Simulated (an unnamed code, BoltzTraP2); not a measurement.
## Strain and the band edges of LiLaO2 (invented, alpha-NaFeO2 type)

What does a small strain do to the gap and valleys of LiLaO2 (invented, alpha-NaFeO2 type)? The cell was relaxed beforehand at this level; its volume lies 21.3 % over that of the starting entry.

Main program and level: unnamed code; DFT PBE, scalar-relativistic, plane waves, PAW.

## (1) Starting point

It takes space group R-3m (No. 166, trigonal). The conventional cell has a = 3.639 Å, b = 3.639 Å, c = 15.338 Å, α = 90.00°, β = 90.00°, γ = 120.00°. Nearest to Li lie 6 O at 2.49 Å. La has 6 O at 2.43 Å nearest. O has 3 La at 2.43 Å and 3 Li at 2.49 Å nearest. Farther neighbours and most contacts between anions are not listed.

## (2) Tight relaxation

The runs that follow take small differences, which need a base closer to rest than an ordinary relaxation gives.

Contents of input.yaml:

```yaml
crystal:
  lattice:
    - [1.8197363868, 1.0506252928, 5.1127604222]
    - [-1.8197363868, 1.0506252928, 5.1127604222]
    - [0.0, -2.1012505856, 5.1127604222]
  atoms:
    - { symbol: Li, position: [1.0, 0.0, 0.0] }
    - { symbol: La, position: [0.5, 0.5, 0.5] }
    - { symbol: O, position: [0.2467073111, 0.2467073111, 0.2467073111] }
    - { symbol: O, position: [0.7532926889, 0.7532926889, 0.7532926889] }
kpoints:
  mp_grid: { grid: [9, 9, 9] }
hamiltonian:
  xc: pbe
scf:
  occupations: { method: fixed }
output:
  forces: true
  stress: true
  eigenvalues: true
relax:
  adjacent_minimum: "off"
  f_tol: 0.001
  max_steps: 60
  cell: { stress_tol: 0.01 }
```

Run with:

```sh
$ dft run input.yaml --threads 2 --pin off --max-ram 5120MiB --backend cpu --events-out ev --progress --plain --runs-dir out
```

Numbers of over 12 decimals in the logs are rounded to 6 here.

The program printed:

```text
[...]
cell:  # Å, volume = 58.6436 Å³
    - [1.819882, 1.050709, 5.111447]
    - [-1.819882, 1.050709, 5.111447]
    - [0, -2.101419, 5.111447]
  atoms:
    - { symbol: Li, position: [1.0, 0.0, 5.551115123125783e-17] }
    - { symbol: La, position: [0.5, 0.5, 0.5] }
    - { symbol: O, position: [0.246704, 0.246704, 0.246704] }
    - { symbol: O, position: [0.753296, 0.753296, 0.753296] }
[key lines of the parts left out:]
SCF converged after 6 iterations
Free energy (F): -7595.206820 eV
Fermi energy:    7.121213 eV
P = ⅓ Tr σ = -0.0010 GPa (-0.010 kbar)
```

It took 6.7 s on 2 threads of Arm Neoverse V2, shared host; peak memory 0.4 GiB; 13 s of CPU time.

Little changed from the start: no atom moved by 0.005 Å and no cell edge by 0.1 %.

Numbers from this step:

```yaml
free_energy: -7595.2068 eV
pressure: -0.001047 GPa
energy_per_atom: -1898.8017 eV
volume_per_atom: 14.66 Å³
vbm_k: 0.1111, 0.1111, -0.4444
cbm_k: 0, 0.4444, 0.4444
gap_on_the_ground_state_mesh: 4.143 eV
direct_gap_on_the_ground_state_mesh: 4.410 eV
```

## (3) Curvature at the band edges

Central differences along 13 directions give the curvature at each extremum. Two step lengths are used, which the caption names.

Contents of input.yaml:

```yaml
crystal:
  lattice:
    - [1.8198819584, 1.0507093386, 5.1114468042]
    - [-1.8198819584, 1.0507093386, 5.1114468042]
    - [0.0, -2.1014186772, 5.1114468042]
  atoms:
    - { symbol: Li, position: [1.0, 0.0, 0.0] }
    - { symbol: La, position: [0.5, 0.5, 0.5] }
    - { symbol: O, position: [0.2467036972, 0.2467036972, 0.2467036972] }
    - { symbol: O, position: [0.7532963028, 0.7532963028, 0.7532963028] }
kpoints:
  mp_grid: { grid: [9, 9, 9] }
hamiltonian:
  xc: pbe
scf:
  occupations: { method: gaussian, width: 0.01 }
  n_extra_bands: 10
output:
  eigenvalues: true
  eigenstates:
    kpoints:
      - [0.0, -0.5, -0.5]
      - [0.002317146, -0.502317146, -0.5]
      - [0.001337805, -0.498662195, -0.502675609]
      - [0.006508096, -0.493491904, -0.493491904]
      - [0.00258444, -0.500692499, -0.501891942]
      - [0.000692499, -0.50258444, -0.498108058]
      - [0.006240388, -0.49703655, -0.495398081]
      - [-0.00296345, -0.506240388, -0.504601919]
      [... 204 more points cut here ...]
checkpoint:
  read: start.run
  write: ck
  compress: false
  write_wavefunctions: false
  write_every: 100000
```

The program printed:

```text
Warning: checkpoint.read: basis.xc_grid differs: saved 2, current 1 (points along each axis for each point of the dense box; where the key is left out runs that use forces, runs that use the stress, dielectric runs by a finite field, finite-displacement phonons, runs of phonons.displacement_patterns under a GGA or a meta-GGA, phonons by method: dfpt, dielectric runs by the response, runs on support functions, runs on [...]
[...]
--- Band table (eV; the first three rows and the last of 85) ---
  k-point 0: bands = [... 9 lower, 5.0042, 6.5235, 6.5235, 6.6265, 11.5699, 11.9366, 12.5878, 12.5878, ... 6 higher]
  k-point 1: bands = [... 9 lower, 5.1204, 6.2922, 6.5165, 6.6378, 11.7420, 11.9508, 12.5298, 12.5369, ... 6 higher]
  k-point 2: bands = [... 9 lower, 5.6067, 5.8015, 6.5678, 6.6040, 11.4687, 12.3987, 12.4439, 12.6025, ... 6 higher]
  k-point 84: bands = [... 9 lower, 5.5300, 5.7997, 6.3364, 6.4075, 11.7498, 12.5322, 12.5544, 12.6750, ... 6 higher]
[key lines of the parts left out:]
SCF converged after 6 iterations
Free energy (F): -7595.206861 eV
Fermi energy:    9.192514 eV
```

The job ended after 5.3 s (2 threads; peak memory 0.39 GiB; 10 s of CPU time).

This step gave:

```
free energy                     : -7595.2069 eV
gap                             : 4.084 eV
least direct gap at the extrema : 4.445 eV
```

Principal masses from central differences at 0.008 and 0.03 1/Å; none where several bands meet, where no mass tensor could be fitted or where the gap at the point is too small for a parabola. Band extrema:

```
      band          point  k1      k2       k3  valleys in the zone  degeneracy  E - E_VBM (eV)  direct gap there (eV)  m1 (m_e)  m2 (m_e)  m3 (m_e)  DOS mass of one valley (m_e)  conductivity mass (m_e)  non-parabolicity (1/eV)
conduction              F   0    -0.5     -0.5                    3           1           4.084                   4.65      1.29      1.77      4.34                          2.14                     1.91                        -
conduction              Γ   0       0        0                    1           1            4.41                  4.943     0.453     0.453         1                          0.59                    0.554                        -
   valence              L   0       0     -0.5                    3           1               0                  4.445     0.505      1.59      3.34                          1.39                     1.03                        -
   valence  (0,0.36,0.64)   0  0.3623  -0.3624                    6           1         -0.1888                  4.712     0.883      1.29      19.1                          2.79                     1.53                        -
```

The refined gap is 4.084 eV, 59 meV under the value on the ground-state mesh, which misses an extremum. Spin–orbit coupling is left out, and with these heavy atoms it can move the edges and change the masses.

## (4) Strained cell: uniform, +0.5 %

Uniform scaling of the cell gives the volume potentials and the stiffness against it.

The cell differs from the one that the last finished run ended in (a 5.527 → 5.554 Å, b 5.527 → 5.554 Å, c 5.527 → 5.554 Å).

Contents of input.yaml:

```yaml
crystal:
  lattice:
    - [1.8289813682, 1.0559628853, 5.1370040382]
    - [-1.8289813682, 1.0559628853, 5.1370040382]
    - [0.0, -2.1119257706, 5.1370040382]
  atoms:
    - { symbol: Li, position: [1.0, 0.0, 0.0] }
    - { symbol: La, position: [0.5, 0.5, 0.5] }
    - { symbol: O, position: [0.2467036972, 0.2467036972, 0.2467036972] }
    - { symbol: O, position: [0.7532963028, 0.7532963028, 0.7532963028] }
kpoints:
  mp_grid: { grid: [6, 6, 6] }
hamiltonian:
  xc: pbe
scf:
  occupations: { method: gaussian, width: 0.01 }
  n_extra_bands: 7
output:
  forces: true
  stress: true
  eigenvalues: true
  eigenstates:
    kpoints:
      - [0.0, 0.5, 0.5]
      - [0.5, 0.0, 0.5]
      - [0.5, 0.5, 0.0]
      - [0.0, 0.0, 0.0]
      - [0.0, 0.0, 0.5]
      - [0.0, 0.5, 0.0]
      - [0.5, 0.0, 0.0]
  write_potential: true
  volumetric_format: npy
relax:
  adjacent_minimum: "off"
  f_tol: 0.002
  max_steps: 30
```

The program printed:

```text
[...]
--- Relaxed structure (3 steps of the walk, 2 accepted, 0 SCFs on fresh bases) ---
  F+E_penalty+E_count = -7595.20363325 eV   max|allowed force component| = 9.252e-4 eV/Å
  atoms:
    - { symbol: Li, position: [1.0, 5.551115123125783e-17, 0.0] }
    - { symbol: La, position: [0.5, 0.5, 0.5] }
    - { symbol: O, position: [0.245956, 0.245956, 0.245956] }
    - { symbol: O, position: [0.754044, 0.754044, 0.754044] }
[key lines of the parts left out:]
SCF converged after 6 iterations
Free energy (F): -7595.203633 eV
Fermi energy:    9.040445 eV
P = ⅓ Tr σ = -1.0969 GPa (-10.969 kbar)
```

The job ended after 3.5 s (2 threads; peak memory 0.36 GiB).

Step by step:

```
step  energy less that of the first step (eV)  largest force component (eV/Å)
   1                                   0.0000                          0.1147
   2                                   0.0023                          0.1923
   3                                  -0.0013                          0.0009
```

Relaxation step 2 was tried and not accepted.

Forces are held to the 12 operations that the run works with; a distortion that breaks them can't arise in this run.

The atoms that moved most (Å):

| atom | dx | dy | dz | length |
| --- | --- | --- | --- | --- |
| O4 | 0.000 | 0.000 | 0.012 | 0.012 |
| O3 | 0.000 | 0.000 | -0.012 | 0.012 |

Final coordinates:

```xyz
4
Lattice="1.8290 1.0560 5.1370 -1.8290 1.0560 5.1370 0.0000 -2.1119 5.1370" Properties=species:S:1:pos:R:3 pbc="T T T"
Li    1.8290    1.0560    5.1370
La    0.0000    0.0000    7.7055
O     0.0000    0.0000    3.7904
O     0.0000    0.0000   11.6206
```

From the run's Fermi level; bands 1 to 13 are filled. Levels at the listed points:

```csv
k1,k2,k3,band 11 (eV),band 12 (eV),band 13 (eV),band 14 (eV),band 15 (eV),band 16 (eV)
0,0.5,0.5,-2.915,-2.616,-2.61,2.077,2.985,3.05
0.5,0,0.5,-2.915,-2.616,-2.61,2.077,2.985,3.05
0.5,0.5,0,-2.915,-2.616,-2.61,2.077,2.985,3.05
0,0,0,-2.665,-2.665,-2.574,2.258,2.716,3.341
0,0,0.5,-3.113,-2.295,-2.077,2.41,3.027,3.082
0,0.5,0,-3.113,-2.295,-2.077,2.41,3.027,3.082
0.5,0,0,-3.113,-2.295,-2.077,2.41,3.027,3.082
```

The pressure is -1.10 GPa.

## (5) Strained cell: uniform, -0.5 %

The opposite sign, so that central differences cancel the even orders.

The cell differs from the one that the last finished run ended in (a 5.554 → 5.499 Å, b 5.554 → 5.499 Å, c 5.554 → 5.499 Å).

Edit input.yaml of step 4 so:

```diff
@@ -2,5 +2,5 @@
   lattice:
-    - [1.8289813682, 1.0559628853, 5.1370040382]
-    - [-1.8289813682, 1.0559628853, 5.1370040382]
-    - [0.0, -2.1119257706, 5.1370040382]
+    - [1.8107825486, 1.0454557919, 5.0858895701]
+    - [-1.8107825486, 1.0454557919, 5.0858895701]
+    - [0.0, -2.0909115838, 5.0858895701]
   atoms:
```

The program printed:

```text
[...]
Crystal: 4 atoms, lattice volume = 57.768 Å³
Basis set: ecut = 420 eV, 1139 PW (Γ), FFT grids on a1−a2, a2, −a2+a3, exchange–correlation on 50×80×50 points (8 copies of the dense FFT grid, shifted against one another)
Bands: 20, of which v1, the nominal top of the filled ones, is band 13 counted from 1 (12 counted from 0)
Symmetry: 12 space group operations
[...]
--- Relaxed structure (4 steps of the walk, 3 accepted, 0 SCFs on fresh bases) ---
  F+E_penalty+E_count = -7595.20363454 eV   max|allowed force component| = 1.209e-3 eV/Å
  atoms:
    - { symbol: Li, position: [1.0, 0.0, 5.551115123125783e-17] }
    - { symbol: La, position: [0.5, 0.5, 0.5] }
    - { symbol: O, position: [0.247457, 0.247457, 0.247457] }
    - { symbol: O, position: [0.752543, 0.752543, 0.752543] }
[key lines of the parts left out:]
SCF converged after 2 iterations
Free energy (F): -7595.203635 eV
Fermi energy:    9.365283 eV
P = ⅓ Tr σ = 1.1614 GPa (11.614 kbar)
```

Wall time 4.1 s (2 threads); peak memory 0.36 GiB.

Step by step:

| step | energy less that of the first step (eV) | largest force component (eV/Å) |
| --- | --- | --- |
| 1 | 0.0000 | 0.1228 |
| 2 | 0.0017 | 0.1820 |
| 3 | -0.0014 | 0.0012 |
| 4 | -0.0014 | 0.0012 |

Relaxation step 2 was tried and not accepted.

The run keeps the 12 symmetry operations that it works with, so distortions that break them were not tested.

The atoms that moved most (Å):

```csv
atom,dx,dy,dz,length
O3,0.000,0.000,0.011,0.011
O4,0.000,0.000,-0.011,0.011
```

Final coordinates:

```cif
data_structure
_symmetry_space_group_name_H-M 'P 1'
_symmetry_Int_Tables_number 1
_cell_length_a 5.4989
_cell_length_b 5.4989
_cell_length_c 5.4989
_cell_angle_alpha 38.452
_cell_angle_beta 38.452
_cell_angle_gamma 38.452
_cell_volume 57.77
loop_
_atom_site_label
_atom_site_type_symbol
_atom_site_fract_x
_atom_site_fract_y
_atom_site_fract_z
_atom_site_occupancy
Li1 Li 0.00000 0.00000 0.00000 1
La2 La 0.50000 0.50000 0.50000 1
O3 O 0.24746 0.24746 0.24746 1
O4 O 0.75254 0.75254 0.75254 1
```

From the run's Fermi level; bands 1 to 13 are filled. Levels at the listed points:

```
 k1   k2   k3  band 11 (eV)  band 12 (eV)  band 13 (eV)  band 14 (eV)  band 15 (eV)  band 16 (eV)
  0  0.5  0.5        -2.918        -2.634        -2.603         2.005         3.058         3.116
0.5    0  0.5        -2.918        -2.634        -2.603         2.005         3.058         3.116
0.5  0.5    0        -2.918        -2.634        -2.603         2.005         3.058         3.116
  0    0    0        -2.689        -2.689        -2.574         2.482         2.754         3.432
  0    0  0.5        -3.151        -2.276        -2.005         2.395         3.107         3.148
  0  0.5    0        -3.151        -2.276        -2.005         2.395         3.107         3.148
0.5    0    0        -3.151        -2.276        -2.005         2.395         3.107         3.148
```

The pressure is 1.16 GPa.

From the first step to the last the energy fell by 0.001 eV, and the largest move was 0.011 Å (O3 and 1 other atom alike).

## (6) Strained cell: along x, +0.5 %

A stretch along x gives the potentials and stresses for that axis.

Edit input.yaml of step 5 so:

```diff
@@ -2,5 +2,5 @@
   lattice:
-    - [1.8107825486, 1.0454557919, 5.0858895701]
-    - [-1.8107825486, 1.0454557919, 5.0858895701]
-    - [0.0, -2.0909115838, 5.0858895701]
+    - [1.8289813682, 1.0507093386, 5.1114468042]
+    - [-1.8289813682, 1.0507093386, 5.1114468042]
+    - [0.0, -2.1014186772, 5.1114468042]
   atoms:
```

The program printed:

```text
[...]
Crystal: 4 atoms, lattice volume = 58.937 Å³
Basis set: ecut = 420 eV, 1157 PW (Γ), FFT grids on a1−a2, a2, −a2+a3, exchange–correlation on 50×80×50 points (8 copies of the dense FFT grid, shifted against one another)
Bands: 20, of which v1, the nominal top of the filled ones, is band 13 counted from 1 (12 counted from 0)
Symmetry: 4 space group operations
[...]
--- Relaxed structure (4 steps of the walk, 3 accepted, 0 SCFs on fresh bases) ---
  F+E_penalty+E_count = -7595.20608687 eV   max|allowed force component| = 2.151e-4 eV/Å
  atoms:
    - { symbol: Li, position: [1.000000, 0.0, -5.551115123125783e-17] }
    - { symbol: La, position: [0.500000, 0.500000, 0.500000] }
    - { symbol: O, position: [0.245726, 0.245726, 0.247935] }
    - { symbol: O, position: [0.754274, 0.754274, 0.752065] }
[key lines of the parts left out:]
SCF converged after 5 iterations
Free energy (F): -7595.206087 eV
Fermi energy:    9.148294 eV
P = ⅓ Tr σ = -0.4586 GPa (-4.586 kbar)
```

Run time: 8 s. Hardware: 2 threads; peak memory 0.39 GiB.

Relaxation path:

| step | energy less that of the first step (eV) | largest force component (eV/Å) |
| --- | --- | --- |
| 1 | 0.0000 | 0.0373 |
| 2 | 0.0001 | 0.0608 |
| 3 | -0.0002 | 0.0074 |
| 4 | -0.0002 | 0.0002 |

Relaxation step 2 was tried and not accepted.

Forces are held to the 4 operations that the run works with; a distortion that breaks them can't arise in this run.

Final coordinates:

```xyz
4
Lattice="1.8290 1.0507 5.1114 -1.8290 1.0507 5.1114 0.0000 -2.1014 5.1114" Properties=species:S:1:pos:R:3 pbc="T T T"
Li    1.8290    1.0507    5.1114
La    0.0000    0.0000    7.6672
O     0.0000   -0.0046    3.7793
O     0.0000    0.0046   11.5550
```

From the run's Fermi level; bands 1 to 13 are filled. Levels at the listed points:

```
 k1   k2   k3  band 11 (eV)  band 12 (eV)  band 13 (eV)  band 14 (eV)  band 15 (eV)  band 16 (eV)
  0  0.5  0.5        -2.919        -2.625        -2.606         2.054         3.003         3.073
0.5    0  0.5        -2.919        -2.625        -2.606         2.054         3.003         3.073
0.5  0.5    0        -2.916        -2.623        -2.603         2.074         3.012         3.064
  0    0    0        -2.673        -2.672        -2.567         2.328         2.728         3.367
  0    0  0.5         -3.12        -2.284        -2.054         2.421         3.057         3.097
  0  0.5    0        -3.127        -2.291        -2.057         2.407         3.047         3.106
0.5    0    0        -3.127        -2.291        -2.057         2.407         3.047         3.106
```

## (7) Strained cell: along x, -0.5 %

The same strain reversed: the difference of the two runs gives the linear term.

Edit input.yaml of step 6 so:

```diff
@@ -2,4 +2,4 @@
   lattice:
-    - [1.8289813682, 1.0507093386, 5.1114468042]
-    - [-1.8289813682, 1.0507093386, 5.1114468042]
+    - [1.8107825486, 1.0507093386, 5.1114468042]
+    - [-1.8107825486, 1.0507093386, 5.1114468042]
     - [0.0, -2.1014186772, 5.1114468042]
```

The program printed:

```text
[...]
Crystal: 4 atoms, lattice volume = 58.350 Å³
Basis set: ecut = 420 eV, 1153 PW (Γ), FFT grids on a1−a2, a2, −a2+a3, exchange–correlation on 50×80×50 points (8 copies of the dense FFT grid, shifted against one another)
Bands: 20, of which v1, the nominal top of the filled ones, is band 13 counted from 1 (12 counted from 0)
Symmetry: 4 space group operations
[...]
--- Relaxed structure (4 steps of the walk, 3 accepted, 0 SCFs on fresh bases) ---
  F+E_penalty+E_count = -7595.20610769 eV   max|allowed force component| = 3.145e-4 eV/Å
  atoms:
    - { symbol: Li, position: [1.0, 1.1102230246251565e-16, 0.0] }
    - { symbol: La, position: [0.5, 0.5, 0.5] }
    - { symbol: O, position: [0.247737, 0.247737, 0.245397] }
    - { symbol: O, position: [0.752263, 0.752263, 0.754603] }
[key lines of the parts left out:]
SCF converged after 5 iterations
Free energy (F): -7595.206108 eV
Fermi energy:    9.244330 eV
P = ⅓ Tr σ = 0.4562 GPa (4.562 kbar)
```

The job ended after 7.8 s (2 threads; peak memory 0.39 GiB).

Step by step:

| step | energy less that of the first step (eV) | largest force component (eV/Å) |
| --- | --- | --- |
| 1 | 0.0000 | 0.0408 |
| 2 | 0.0001 | 0.0623 |
| 3 | -0.0003 | 0.0080 |
| 4 | -0.0003 | 0.0003 |

Relaxation step 2 was tried and not accepted.

The run keeps the 4 symmetry operations that it works with, so distortions that break them were not tested.

The relaxed structure:

```
Li La O
1.0
     1.81078    1.05071    5.11145
    -1.81078    1.05071    5.11145
     0.00000   -2.10142    5.11145
Li La O
1 1 2
Direct
  0.00000 0.00000 0.00000
  0.50000 0.50000 0.50000
  0.24774 0.24774 0.24540
  0.75226 0.75226 0.75460
```

From the run's Fermi level; bands 1 to 13 are filled. Levels at the listed points:

```csv
k1,k2,k3,band 11 (eV),band 12 (eV),band 13 (eV),band 14 (eV),band 15 (eV),band 16 (eV)
0,0.5,0.5,-2.904,-2.617,-2.597,2.039,3.05,3.102
0.5,0,0.5,-2.904,-2.617,-2.597,2.039,3.05,3.102
0.5,0.5,0,-2.906,-2.616,-2.601,2.017,3.04,3.111
0,0,0,-2.673,-2.673,-2.57,2.42,2.752,3.414
0,0,0.5,-3.134,-2.277,-2.018,2.392,3.086,3.143
0,0.5,0,-3.127,-2.271,-2.017,2.408,3.097,3.134
0.5,0,0,-3.127,-2.271,-2.017,2.408,3.097,3.134
```

From the first step to the last the energy fell by 0.000 eV, and the largest move was 0.006 Å (O3 and 1 other atom alike).

(Part 1 of 2 ends here.)

[Launcher and loader lines and one remark on files are left out of these logs.]

[Logs are printed without paths, hosts, clocks, repeated set-up lines and the standing remarks that a program may print on its own settings, such as how far it seeks lower states.]

[Hosts, paths, dates, database ids (printed as entryN), source tags and the programs' standing remarks are cut or masked in the printed files.]
